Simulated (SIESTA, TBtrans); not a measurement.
# 5 atomic layers of AlAs(001), As-terminated, between Fe(100) leads (relaxed at zero bias, lead layers held): electron transport, part 4 of 4

A study of how the conductance of 5 atomic layers of AlAs(001), As-terminated, between Fe(100) leads (relaxed at zero bias, lead layers held) changes with the level of theory. The current runs along the third cell vector; the first and last atoms are layers of the leads.

SIESTA 5.4.2 and TBtrans 5.4.2; PBE, numerical atomic orbitals (DZP), PseudoDojo norm-conserving files converted to PSML; other levels are named step by step (the session's first sound run).

So far, conductance (G₀): step 5 (T(E) at 0 V, case PBE, DZP, periodic) 0.177.

### 7. T(E) at 0 V, case basis SZP

This step: PBE, numerical atomic orbitals (SZP), PseudoDojo norm-conserving files converted to PSML; Hamiltonian of the periodic cell between leads' self-energies (TBtrans 5.4.2).

File TBT.fdf:

```
TS.Voltage 0 eV
TBT.HS DEV.TSHS
%block TBT.k
  12 0 0 0.0
  0 12 0 0.0
  0 0 1 0.0
%endblock TBT.k
%block TBT.Contour.line
  from -1.02 eV to 1.02 eV
  delta 0.04 eV
  method mid-rule
%endblock TBT.Contour.line
TBT.T.Bulk true
TBT.DOS.Gf true
TBT.T.Eig 0
TBT.Elecs.Eta 0.0001 eV
%include DEV.fdf
```

Started as:

```
$ OMP_NUM_THREADS=1 mpirun -n 8 tbtrans TBT.fdf > szp.tbt0.out
```

Output:

```text
[set-up: chosen lines alone; mixer, timer, moment and ruler lines and repeats of a warning are left out throughout]
                           *  WELCOME TO TBtrans  *
reinit: Reading from file TBT.fdf
reinit: System Label: DEV
tbt: Number of transport k-points = 74
tbt: Electronic temperature (reference)             =  300.0000 K
tbt: No applied bias
tbt:           >> Electrodes <<
tbt: >> Left
tbt:   Chemical shift                               =    0.000000 eV
tbt:   Electronic temperature                       =  300.000000 K
[...]
Right principal cell is perfect!
Region (15): [A]-device
  [ 13 -- 27 ]
  [ 1 -- 12 ]
  [ 13 -- 18 ]
  [ 28 -- 39 ]
  [ 20 -- 27 ]
Region (3): [TRI] device region
tbt: [memory] sum of electrode and sparse: 12.967 MB
tbt: Estimated file size of DEV.TBT_UP.nc: 7.279 MB
[...]
Currents (ensure entire Fermi function window):
Left -> Right, V [V] / I [A]:  0.00000     V /  0.00000     A
Left -> Right, V [V] / P [W]:  0.00000     V /  0.00000     W
[...]
tbt: Estimated file size of DEV.TBT_DN.nc: 7.279 MB
[...]
Currents (ensure entire Fermi function window):
Left -> Right, V [V] / I [A]:  0.00000     V /  0.00000     A
Left -> Right, V [V] / P [W]:  0.00000     V /  0.00000     W
```

Run time: 6.7 min. Hardware: 8 MPI ranks of Arm Neoverse V1, shared host; peak memory 0.51 GiB.

Numbers from this step:

* transmission of spin up: 0.2915
* transmission of spin down: 0.09708
* open channels, spin up: 4.435
* open channels, spin down: 1.374
* conductance: 0.1881 G₀
* conductance per area: 9.10e13 S/m²

Each spin. The transmission by energy, zero at the Fermi level:

```
energy (eV)     up    down
     -1.000  0.241  0.0798
     -0.920  0.535  0.0712
     -0.800  0.444  0.0767
     -0.720  0.371  0.0820
     -0.600  0.302   0.133
     -0.520  0.303   0.149
     -0.440  0.305   0.141
     -0.320  0.262   0.124
     -0.240  0.233  0.0958
     -0.160  0.244   0.128
     -0.040  0.279  0.0596
      0.000  0.292  0.0971
      0.040  0.277   0.108
      0.160  0.278   0.274
      0.240  0.299   0.167
      0.320  0.268  0.0647
      0.440  0.259  0.0472
      0.520  0.331   0.131
      0.560  0.344  0.0854
      0.600  0.307  0.0632
      0.720  0.283  0.0682
      0.800  0.289  0.0138
      0.920  0.321  0.0561
      1.000  0.349   0.116
```

The conductance is 0.188 G0, 6.4 % over that of the case PBE, DZP, periodic. Per area that is a resistance of 0.0110 Ω µm².

### 8. The ladder of levels

This step: transmission of one junction over levels of basis, functional and code, with cost (SIESTA post-processed).

The levels are set side by side. They share one geometry, unless a row names other leads, so they differ by the settings that each row names.

Times from shared hosts. Ladder, by row:

```
             level  program  T at E_F, sum over listed spins  conductance (G0)  r.m.s. of T(E) from the first row  core-minutes, all zero-bias steps
PBE, DZP, periodic  TBtrans                           0.3506            0.1768                                  0                              310.8
         basis SZP  TBtrans                           0.3886            0.1881                            0.06381                              111.8
```

1e-10 stands for smaller values and for energies where a level's lead has no channel. The transmission by energy, zero at the Fermi level:

```
energy (eV)  PBE, DZP, periodic  basis SZP
     -1.000               0.380      0.321
     -0.960               0.636      0.387
     -0.880               0.518      0.532
     -0.840               0.553      0.521
     -0.800               0.514      0.520
     -0.720               0.479      0.453
     -0.680               0.489      0.440
     -0.640               0.469      0.428
     -0.560               0.450      0.442
     -0.520               0.446      0.452
     -0.440               0.480      0.446
     -0.400               0.470      0.434
     -0.360               0.460      0.436
     -0.280               0.449      0.371
     -0.240               0.385      0.329
     -0.200               0.396      0.341
     -0.120               0.414      0.280
     -0.080               0.421      0.298
     -0.040               0.323      0.339
      0.000               0.351      0.389
      0.040               0.326      0.385
      0.080               0.418      0.459
      0.120               0.519      0.555
      0.160               0.595      0.552
      0.200               0.543      0.532
      0.240               0.452      0.465
      0.280               0.373      0.420
      0.360               0.283      0.366
      0.400               0.327      0.273
      0.440               0.306      0.307
      0.520               0.327      0.462
      0.560               0.429      0.430
      0.640               0.335      0.390
      0.680               0.349      0.337
      0.720               0.307      0.351
      0.800               0.288      0.303
      0.840               0.288      0.313
      0.880               0.304      0.340
      0.960               0.358      0.419
      1.000               0.399      0.464
```

### 9. Summary of results

```
conductance, PBE, DZP, periodic                                                      : 0.177 G₀
conductance, basis SZP                                                               : 0.188 G₀
largest force component left on a free atom in the relaxation shown, at its settings : 0.0808 eV/Å
```

In words: The conductance is 0.177 G0 by PBE, DZP, periodic and spans 0.177 (PBE, DZP, periodic) to 0.188 G0 (basis SZP) over the 2 levels of the ladder counted here; side tests aren't counted. So the choice hardly matters here. In the case PBE, DZP, periodic the junction passes 6.1 % of what the lead's channels allow. Its spin polarisation (up − down)/(up + down) at the Fermi level is 42 %, and it runs from 33 to 63 % within 0.08 eV. Among rungs that give a conductance the cost spans 112 to 311 core-minutes on shared hosts, where costs within about 30 % count as alike and the number of cycles enters too; among the ladder's rungs the cheapest within 10 % of the conductance by PBE, DZP, periodic is basis SZP, a match at the Fermi level that need not hold over the whole curve. In the case basis SZP T(E), summed over spins, doesn't run one way near the Fermi level; it lies from 0.30 to 0.46 within 0.08 eV. The transverse mesh and the energy step were not refined, so the conductance is not shown to be converged. The barrier is strained to the lead's lattice, with one termination and registry; semilocal functionals give it too small a gap. Of the session's 8 records, 1 is not shown: repeated electrode runs and relaxations, cycles of the same form as earlier ones, some side tests of settings, or summaries that rest on unsound runs.

[Logs are printed without paths, hosts, clocks, repeated set-up lines and the standing remarks that a program may print on its own settings, such as how far it seeks lower states.]

[Hosts, paths, dates, database ids (printed as entryN), source tags and the programs' standing remarks are cut or masked in the printed files.]

[The hand estimate by Mott's formula is printed only where it lies within 25 % of the full integral.]
